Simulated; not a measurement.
# Hybrid functionals on liquid (Cs,K,Rb)(I,F) at 1300 K (108 atoms), part 2 of 4

Wanted: a ladder of functionals for liquid (Cs,K,Rb)(I,F) at 1300 K (108 atoms) at one geometry.

Kohn-Sham DFT, PBE, PAW (set soft_1), plane waves.

The cell: 22 Cs, 22 K, 10 Rb, 40 I and 14 F. The network of bonds at the start is that of the classical potential that made the cell. The ion parameters were fitted for water, not for melts. Only the Γ point is sampled, in a cell whose shortest periodic width is 18 Å. No spin–orbit coupling is included.

So far. Step 2 (Plane-wave single point): The r.m.s. force component of 0.42 eV/Å and the pressure of 0.67 GPa set the scale for the differences below.

## 3. Functional HSE06

HSE06 mixes in a quarter of exact exchange at short range, which counters self-interaction, at a higher cost.

This step: Kohn-Sham DFT, HSE06, PAW (set soft_1), plane waves.

input.yaml

```yaml
crystal:
  lattice:
    - [18.0892, 0.0, 0.0]
    - [0.0, 18.0892, 0.0]
    - [0.0, 0.0, 18.0892]
  atoms:
    [... the 108 atom lines of step 2 ...]
kpoints:
  mp_grid: { grid: [1, 1, 1] }
hamiltonian:
  xc: hse06
  pseudopotentials: { kind: paw, paw: { folder: soft_1 } }
scf:
  occupations: { method: fermi_dirac, width: 0.112 }
output:
  forces: true
  stress: true
  populations: true
  dos:
    method: { smearing: { sigma: 0.08 } }
    de: 0.1
    projected: { site_lists: { Cs: [Cs], F: [F], I: [I], K: [K], Rb: [Rb] } }
  eigenvalues: true
```

Run with:

```sh
> dft run input.yaml --threads 32 --pin off --max-ram 143360MiB --backend cuda --events-out ev --progress --plain --runs-dir out
```

Log:

```text
Warning: output.stress: scf.convergence.dr2_threshold = 1e-7 eV (the SCF's general default) is looser than the 1.6e-9 eV advised for a printed stress (1e-10 eV for each atom of the cell: 108, of which 16 are counted). What an SCF threshold leaves in a stress goes as its square root, and in the free energy as the threshold itself, and one threshold admits the most on a small cell: [...]
Warning: output.stress: scf.exx.energy_threshold = 1e-6 eV is looser than the 1.6e-7 eV advised for a stress under a hybrid functional (1e-8 eV for each atom of the cell: 108, of which 16 are counted). Every SCF of the exchange loop can meet its threshold on dr2 while the loop round them stops early: [...]
[...]
Crystal: 108 atoms, lattice volume = 5919.133 Å³
Basis set: ecut = 420 eV, 115505 PW (Γ), exchange–correlation on 250×250×250 points (8 copies of the dense FFT grid, shifted against one another)
Bands: 767, of which v1, the nominal top of the filled ones, is band 632 counted from 1 (631 counted from 0)
Symmetry: 1 space group operations
[...]
k-points: 1
[...]
SCF iter   1: F=—  HF=-503534.228213 eV  |F-HF|=—  |Δ(HF+E_count)|=         —  Δρ=2.12e-1  dr2=6.13e3  ethr=1.00e-1  ⟨swp⟩=9.0  Hψ=2721  notcnv=0
[...]
SCF iter   2: F=—  HF=-503506.773102 eV  |F-HF|=—  |Δ(HF+E_count)|=    2.75e1  Δρ=1.45e-1  dr2=7.32e2  ethr=1.00e-1  ⟨swp⟩=5.0  Hψ=1983  notcnv=0
[...]
SCF iter  14: F=-503238.670623 eV  HF=-503238.670776 eV  |F-HF|=1.53e-4  |Δ(HF+E_count)|=   2.42e-4  Δρ=6.58e-5  dr2=2.81e-4  ethr=1.68e-7  ⟨swp⟩=6.0  Hψ=1814  notcnv=0  defer=10
SCF 1 stopped early in 14 iterations: F = -503238.670623 eV  dr2 = 2.81e-4
[...]
Exchange kernel: α = 0.2500, screened, ω = 0.2079 Å⁻¹, Wigner–Seitz truncation, v(0) = 1042.5675 eV·Å³, q-mesh 1×1×1, nearest image of the exchange supercell L = 18.09 Å, pair-density grid 90×90×90, without the augmentation charges, whose exchange is taken in its separable form (sized by the pseudopotential files, [...]
Frozen-core exchange: fock
SCF iter   1: F=—  HF=-503581.802826 eV  |F-HF|=—  |Δ(HF+E_count)|=         —  Δρ=2.85e-3  dr2=6.97e-1  ethr=2.22e-7  ⟨swp⟩=20.0  Hψ=5877  notcnv=11  reapply=1
[...]
SCF iter   2: F=—  HF=-503581.592561 eV  |F-HF|=—  |Δ(HF+E_count)|=   2.10e-1  Δρ=9.86e-4  dr2=4.20e-2  ethr=2.22e-7  ⟨swp⟩=7.0  Hψ=2965  notcnv=0
[...]
SCF iter   7: F=-503581.745138 eV  HF=-503581.745143 eV  |F-HF|=5.43e-6  |Δ(HF+E_count)|=   6.34e-5  Δρ=1.11e-5  dr2=2.30e-5  ethr=6.07e-10  ⟨swp⟩=6.0  Hψ=3744  notcnv=0  defer=56
eigensolver tolerance schedule: the retry pair's looser diagonalisation over-reported the residual by 0.12 of it (diagonalisation noise at 0.13 of the residual, at the tolerance the schedule requests for it); recorded, not acted on — ethr = c·dr2/N_el stays at c = 1.0e-1
SCF 2 stopped early in 7 iterations: F = -503581.745138 eV  dr2 = 2.30e-5
  Residual-converged pass: ⟨swp⟩=4.0  Hψ=2037  notcnv=0  max |occ|·‖R‖ = 6.4e-6 eV (tolerance 6.7e-6 eV)  dr2=2.29e-5  dr2_onsite=5.71e-7  max |Δocc| = 2.5e-14
hybrid outer 1: dexx = +1.700e-1 eV, tail = 7.03e-4 eV
[...]
Frozen-core exchange: fock
SCF iter   1: F=—  HF=-503581.744813 eV  |F-HF|=—  |Δ(HF+E_count)|=         —  Δρ=1.41e-5  dr2=5.65e-6  ethr=2.78e-7  ⟨swp⟩=20.0  Hψ=2796  notcnv=1  reapply=1
[...]
SCF iter   5: F=-503581.744819 eV  HF=-503581.744819 eV  |F-HF|=7.04e-9  |Δ(HF+E_count)|=   2.03e-7  Δρ=5.60e-7  dr2=1.04e-8  ethr=9.19e-12 (applied; sched 2.65e-12)  ⟨swp⟩=12.0  Hψ=2225  notcnv=0  defer=29
SCF 3 converged in 5 iterations: F = -503581.744819 eV  dr2 = 1.04e-8
[...]
hybrid outer 2: dexx = +3.257e-6 eV, tail = 8.80e-8 eV, Δε = 2.53e-3 eV (about 5.57e-5 eV left of the loop's levels), ΔF = 2.98e-3 eV/Å (tail 2.69e-4)
[...]
Frozen-core exchange: fock
SCF iter   1: F=—  HF=-503581.744819 eV  |F-HF|=—  |Δ(HF+E_count)|=         —  Δρ=9.37e-7  dr2=2.12e-8  ethr=3.48e-11  ⟨swp⟩=20.0  Hψ=3612  notcnv=23  reapply=1
[...]
SCF iter   2: F=-503581.744819 eV  HF=-503581.744819 eV  |F-HF|=9.31e-10  |Δ(HF+E_count)|=   5.59e-9  Δρ=1.98e-7  dr2=1.63e-9  ethr=7.77e-12 (applied; sched 1.67e-12)  ⟨swp⟩=5.0  Hψ=1463  notcnv=0  defer=4
SCF 4 converged in 2 iterations: F = -503581.744819 eV  dr2 = 1.63e-9
[...]
hybrid SCF converged: 3 outer / 14 inner (+14 warm-up), last move |dexx| = 1.08e-9 eV, tail = 3.67e-9 eV
Stability not checked: this state was not tested for a lower state beside it, because the functional holds exact exchange (a hybrid, or Hartree-Fock), whose exchange loop this test does not read (fock_operator; see scf.lower_state_search)
Free energy (F): -503581.744819 eV
Frozen-core exchange: fock
[...]
Internal energy: -503581.744817 eV  (E = F + TS)
E sigma→0 (E₀):  -503581.744818 eV
Entropy (-TS):   -0.000001 eV (-0.000 meV/atom)
Fermi energy:    2.699240 eV
[...]
Σ components = -503581.744819   (vs F -503581.744819, Δ=0.00e0)
--- Forces (eV/Å), atoms counted from 1 ---
[... 108 lines of forces left out ...]
  max |Σ_I F_I| component: 4.68e-5 eV/Å
--- Stress (GPa, compression-positive) ---
        0.567877       0.089814      -0.016263
        0.089814       0.594600       0.005267
       -0.016263       0.005267       0.476348
  P = ⅓ Tr σ = 0.5463 GPa (5.463 kbar)
--- Band table (eV) ---
[... left out ...]
--- Löwdin populations: 108 sites ---
  site symbol       q [e]
[... 108 lines, one an atom, left out ...]
  spilling = 0.002868 (of n_electrons = 1264.000000)
```

Run time: 92 s. Hardware: 1 × NVIDIA GB200 with 32 threads of Arm Neoverse V2, shared host; peak memory 24 GiB; 25 min of CPU time.

That memory is the host's.

The program notes that the exchange threshold is loose for the stress and the SCF threshold is loose for the stress.

Forces differ from the reference by 17 meV/Å r.m.s., 4.1 % of their size; the pressure by -0.12 GPa and the gap by +0.90 eV. It took 92 s and 28 cycles; the reference's time can't be set against it, since the two runs asked for unlike analyses.

Numbers from this run:

| Property | Result |
| --- | --- |
| free energy | -503581.7448 eV |
| free energy per atom | -4662.7939 eV/atom |
| SCF cycles | 28 |
| pressure | 0.5463 GPa |
| r.m.s. force component | 0.4228 eV/Å |
| longest force | 1.982 eV/Å |
| Fermi energy | 2.699 eV |
| gap (highest filled to lowest empty level) | 3.592 eV |
| spilling of the projection | 0.002868 |

Length of the force by element and coordination:

| element | coordination | atoms | mean length of the force (eV/Å) | spread | least | most |
| --- | --- | --- | --- | --- | --- | --- |
| Cs | all | 22 | 0.819 | 0.465 | 0.258 | 1.96 |
| Cs | 2 | 1 | 0.351 | 0 | 0.351 | 0.351 |
| Cs | 3 | 1 | 0.677 | 0 | 0.677 | 0.677 |
| Cs | 4 | 11 | 0.986 | 0.485 | 0.335 | 1.96 |
| Cs | 5 | 9 | 0.682 | 0.401 | 0.258 | 1.51 |
| F | all | 14 | 0.400 | 0.122 | 0.166 | 0.595 |
| F | 3 | 7 | 0.357 | 0.13 | 0.166 | 0.548 |
| F | 4 | 7 | 0.443 | 0.0974 | 0.33 | 0.595 |
| I | all | 40 | 0.643 | 0.468 | 0.0971 | 1.98 |
| I | 2 | 1 | 0.335 | 0 | 0.335 | 0.335 |
| I | 3 | 4 | 0.729 | 0.536 | 0.192 | 1.61 |
| I | 4 | 18 | 0.626 | 0.421 | 0.127 | 1.62 |
| I | 5 | 12 | 0.620 | 0.483 | 0.135 | 1.98 |
| I | 6 | 5 | 0.752 | 0.537 | 0.0971 | 1.45 |
| K | all | 22 | 0.449 | 0.263 | 0.0919 | 0.973 |
| K | 3 | 3 | 0.448 | 0.334 | 0.198 | 0.920 |
| K | 4 | 15 | 0.410 | 0.209 | 0.115 | 0.937 |
| K | 5 | 3 | 0.605 | 0.374 | 0.0919 | 0.973 |
| K | 6 | 1 | 0.567 | 0 | 0.567 | 0.567 |
| Rb | all | 10 | 0.535 | 0.431 | 0.115 | 1.68 |
| Rb | 3 | 4 | 0.613 | 0.621 | 0.115 | 1.68 |
| Rb | 4 | 2 | 0.635 | 0.0705 | 0.564 | 0.705 |
| Rb | 5 | 3 | 0.323 | 0.191 | 0.188 | 0.593 |
| Rb | 6 | 1 | 0.661 | 0 | 0.661 | 0.661 |

Löwdin charges by element and coordination (they lack the spilled electrons, 0.034 e an atom on average):

| element | coordination | atoms | mean charge (e) | spread | least | most |
| --- | --- | --- | --- | --- | --- | --- |
| Cs | all | 22 | 0.812 | 0.0329 | 0.761 | 0.873 |
| Cs | 2 | 1 | 0.850 | 0 | 0.850 | 0.850 |
| Cs | 3 | 1 | 0.855 | 0 | 0.855 | 0.855 |
| Cs | 4 | 11 | 0.814 | 0.0322 | 0.768 | 0.873 |
| Cs | 5 | 9 | 0.800 | 0.0294 | 0.761 | 0.843 |
| F | all | 14 | -0.831 | 0.0031 | -0.838 | -0.827 |
| F | 3 | 7 | -0.832 | 0.0034 | -0.838 | -0.827 |
| F | 4 | 7 | -0.829 | 0.0019 | -0.833 | -0.827 |
| I | all | 40 | -0.694 | 0.0177 | -0.725 | -0.652 |
| I | 2 | 1 | -0.714 | 0 | -0.714 | -0.714 |
| I | 3 | 4 | -0.719 | 0.0042 | -0.725 | -0.714 |
| I | 4 | 18 | -0.697 | 0.0148 | -0.716 | -0.652 |
| I | 5 | 12 | -0.689 | 0.0099 | -0.709 | -0.677 |
| I | 6 | 5 | -0.667 | 0.0082 | -0.677 | -0.659 |
| K | all | 22 | 0.774 | 0.0259 | 0.723 | 0.824 |
| K | 3 | 3 | 0.780 | 0.0209 | 0.760 | 0.809 |
| K | 4 | 15 | 0.776 | 0.0269 | 0.723 | 0.824 |
| K | 5 | 3 | 0.770 | 0.0191 | 0.744 | 0.785 |
| K | 6 | 1 | 0.738 | 0 | 0.738 | 0.738 |
| Rb | all | 10 | 0.810 | 0.035 | 0.734 | 0.864 |
| Rb | 3 | 4 | 0.832 | 0.0189 | 0.814 | 0.864 |
| Rb | 4 | 2 | 0.831 | 0.0262 | 0.804 | 0.857 |
| Rb | 5 | 3 | 0.772 | 0.0269 | 0.734 | 0.795 |
| Rb | 6 | 1 | 0.797 | 0 | 0.797 | 0.797 |

States in the cell by windows of 1 eV, zero at the Fermi level; some projections on atomic orbitals stand beside the total:

```
from (eV)  to (eV)  total    I p  Cs p   F p   I s
      -18      -17    0.0    0.0   0.0   0.0   0.0
      -17      -16   31.5    0.1   0.0   0.0   0.2
      -16      -15   98.7    0.2   0.0   0.2   0.9
      -15      -14   13.2    0.0   0.3   0.0   9.7
      -14      -13   80.8    0.1   1.0   0.1  59.4
      -13      -12   46.5    0.2   0.1   0.1   4.8
      -12      -11    1.3    0.0   0.0   0.0   0.1
      -11      -10   39.1    0.6  37.7   0.2   0.3
      -10       -9   93.0    1.7  88.9   0.8   1.2
       -9       -6    0.0    0.0   0.0   0.0   0.0
       -6       -5    4.6    0.1   0.1   4.3   0.0
       -5       -4   68.6    1.1   0.8  64.6   0.0
       -4       -3  104.1   86.1   1.0  11.3   0.1
       -3       -2  141.4  135.3   1.5   0.7   0.1
       -2       -1    5.2    5.0   0.0   0.0   0.0
       -1        1    0.0    0.0   0.0   0.0   0.0
        1        2    2.0    0.0   0.0   0.0   0.2
        2        3   20.2    1.0   0.1   0.1   0.8
        3        4   83.0    2.3   0.2   0.2   1.0
```

The curve was stored every 0.10 eV, coarse against its broadening of 0.08 eV, so these counts are rough.

Between -26 and -18 eV lie 72 more states.

The stored curve holds about 800 of the 1264 electrons; the rest, give or take the few that broadening carries across the Fermi level, lie in deeper levels below its range.

Not all projections were asked for or kept, so they needn't add up to the total.

The levels nearest the highest filled one (over half full), pooled over k-points and spins:

```csv
level less the highest filled one (eV),occupation
-0.344,2
-0.261,2
-0.236,2
-0.218,2
-0.0212,2
0,2
3.59,0
4.08,0
4.24,0
4.33,0
4.35,0
4.49,0
```

## 4. Functional r2SCAN (500 eV)

The meta-GGA r2SCAN uses the kinetic energy density as well as the density and its gradient. Besides, the cutoff goes from 420 to 500 eV.

This step: Kohn-Sham DFT, r2SCAN, PAW (set soft_1), plane waves.

input.yaml: that of step 3 with these lines changed.

```diff
@@ -10,3 +10,3 @@
 hamiltonian:
-  xc: hse06
+  xc: r2scan
   pseudopotentials: { kind: paw, paw: { folder: soft_1 } }
```

Log:

```text
[...]
GPU FFT provider: cuFFT
GPU libraries: cuBLAS 13.8.1, cuFFT 12.4.0, cuSOLVER 12.3.2
[...]
Crystal: 108 atoms, lattice volume = 5919.133 Å³
Basis set: ecut = 500 eV, 150117 PW (Γ), exchange–correlation on 540×540×540 points (64 copies of the dense FFT grid, shifted against one another)
Bands: 767, of which v1, the nominal top of the filled ones, is band 632 counted from 1 (631 counted from 0)
Symmetry: 1 space group operations
[...]
k-points: 1
[...]
GPU buffer pool allocated for 2460375 grid points (all kernels)
[...]
SCF iter   1: F=—  HF=-504649.083303 eV  |F-HF|=—  |Δ(HF+E_count)|=         —  Δρ=1.98e-1  dr2=5.30e3  dr2_τ=7.71e1  ethr=3.10e-3  ⟨swp⟩=14.0  Hψ=4758  notcnv=0
[...]
SCF iter  17: F=—  HF=-504421.939721 eV  |F-HF|=—  |Δ(HF+E_count)|=   2.20e-6  Δρ=3.81e-6  dr2=7.12e-7  dr2_τ=4.09e-8  ethr=4.88e-10  ⟨swp⟩=3.0  Hψ=1339  notcnv=0  defer=95
SCF iter  18: F=-504421.939721 eV  HF=-504421.939721 eV  |F-HF|=4.89e-9  |Δ(HF+E_count)|=   1.95e-7  Δρ=1.31e-6  dr2=7.65e-8  dr2_τ=5.33e-9  ethr=7.91e-12  ⟨swp⟩=30.0  Hψ=6543  notcnv=0
SCF 1 converged in 18 iterations: F = -504421.939721 eV  dr2 = 7.65e-8
[...]
SCF converged after 18 iterations
Free energy (F): -504421.939721 eV
[...]
Internal energy: -504421.939715 eV  (E = F + TS)
E sigma→0 (E₀):  -504421.939718 eV
Entropy (-TS):   -0.000006 eV (-0.000 meV/atom)
Fermi energy:    2.903493 eV
[...]
Σ components = -504421.939721   (vs F -504421.939721, Δ=0.00e0)
--- Forces (eV/Å), atoms counted from 1 ---
[... 108 lines of forces left out ...]
  max |Σ_I F_I| component: 4.48e-5 eV/Å
--- Stress (GPa, compression-positive) ---
        0.481883       0.087186      -0.017708
        0.087186       0.525123       0.006031
       -0.017708       0.006031       0.386820
  P = ⅓ Tr σ = 0.4646 GPa (4.646 kbar)
--- Band table (eV) ---
[... left out ...]
--- Löwdin populations: 108 sites ---
  site symbol       q [e]
[... 108 lines, one an atom, left out ...]
  spilling = 0.003009 (of n_electrons = 1264.000000)
```

It took 8.7 s on 1 × NVIDIA GB200 with 32 threads; peak memory 3.5 GiB.

That memory is the host's; the program planned up to 16.2 GiB on the GPU.

Forces differ from the reference by 41 meV/Å r.m.s., 9.9 % of their size; the pressure by -0.20 GPa and the gap by +0.56 eV. It took 8.7 s and 18 cycles; the reference's time can't be set against it, since the two runs asked for unlike analyses.

## 5. Functional LDA

LDA has no gradient correction and tends to overbind. Besides, the PAW files stay those made for the reference's functional, with frozen core and local potential made anew for this one.

This step: Kohn-Sham DFT, LDA, PAW (set soft_1), plane waves.

input.yaml: that of step 4 with these lines changed.

```diff
@@ -10,4 +10,4 @@
 hamiltonian:
-  xc: r2scan
-  pseudopotentials: { kind: paw, paw: { folder: soft_1 } }
+  xc: lda
+  pseudopotentials: { kind: paw, paw: { folder: soft_1 }, xc_functional: pbe }
 scf:
```

Log:

```text
[...]
GPU FFT provider: cuFFT
GPU libraries: cuBLAS 13.8.1, cuFFT 12.4.0, cuSOLVER 12.3.2
[...]
Crystal: 108 atoms, lattice volume = 5919.133 Å³
Basis set: ecut = 420 eV, 115505 PW (Γ)
Bands: 767, of which v1, the nominal top of the filled ones, is band 632 counted from 1 (631 counted from 0)
Symmetry: 1 space group operations
[...]
k-points: 1
[...]
GPU buffer pool allocated for 1953125 grid points (all kernels)
[...]
SCF iter   1: F=—  HF=-491541.517784 eV  |F-HF|=—  |Δ(HF+E_count)|=         —  Δρ=2.16e-1  dr2=6.40e3  ethr=3.10e-3  ⟨swp⟩=13.0  Hψ=4307  notcnv=0
[...]
SCF iter  20: F=—  HF=-491214.608344 eV  |F-HF|=—  |Δ(HF+E_count)|=   8.49e-8  Δρ=1.38e-6  dr2=1.02e-7  ethr=3.38e-11  ⟨swp⟩=4.0  Hψ=1534  notcnv=0  defer=75
SCF iter  21: F=-491214.608344 eV  HF=-491214.608344 eV  |F-HF|=6.34e-9  |Δ(HF+E_count)|=   7.33e-9  Δρ=6.13e-7  dr2=1.47e-8  ethr=7.91e-12  ⟨swp⟩=32.0  Hψ=6227  notcnv=0
SCF 1 converged in 21 iterations: F = -491214.608344 eV  dr2 = 1.47e-8
[...]
SCF converged after 21 iterations
Free energy (F): -491214.608344 eV
[...]
Internal energy: -491214.608183 eV  (E = F + TS)
E sigma→0 (E₀):  -491214.608263 eV
Entropy (-TS):   -0.000160 eV (-0.001 meV/atom)
Fermi energy:    2.520251 eV
[...]
Σ components = -491214.608344   (vs F -491214.608344, Δ=0.00e0)
--- Forces (eV/Å), atoms counted from 1 ---
[... 108 lines of forces left out ...]
  max |Σ_I F_I| component: 2.42e-4 eV/Å
--- Stress (GPa, compression-positive) ---
       -0.598658       0.092737       0.010293
        0.092737      -0.631912       0.010848
        0.010293       0.010848      -0.724959
  P = ⅓ Tr σ = -0.6518 GPa (-6.518 kbar)
--- Band table (eV) ---
[... left out ...]
--- Löwdin populations: 108 sites ---
  site symbol       q [e]
[... 108 lines, one an atom, left out ...]
  spilling = 0.003549 (of n_electrons = 1264.000000)
```

Run time: 5.7 s. Hardware: 1 × NVIDIA GB200 with 32 threads; peak memory 2.5 GiB; 16 s of CPU time.

That memory is the host's; the program planned up to 12.7 GiB on the GPU.

Keys that differ from the reference: hamiltonian.pseudopotentials.xc_functional = "pbe" and hamiltonian.xc = "lda".

Forces differ from the reference by 95 meV/Å r.m.s., 23 % of their size; the pressure by -1.3 GPa and the gap by -0.23 eV.

(Continued in part 3 of 4.)

[Logs are printed without paths, hosts, clocks, repeated set-up lines and the standing remarks that a program may print on its own settings, such as how far it seeks lower states.]

[Hosts, paths, dates, database ids (printed as entryN), source tags and the programs' standing remarks are cut or masked in the printed files.]
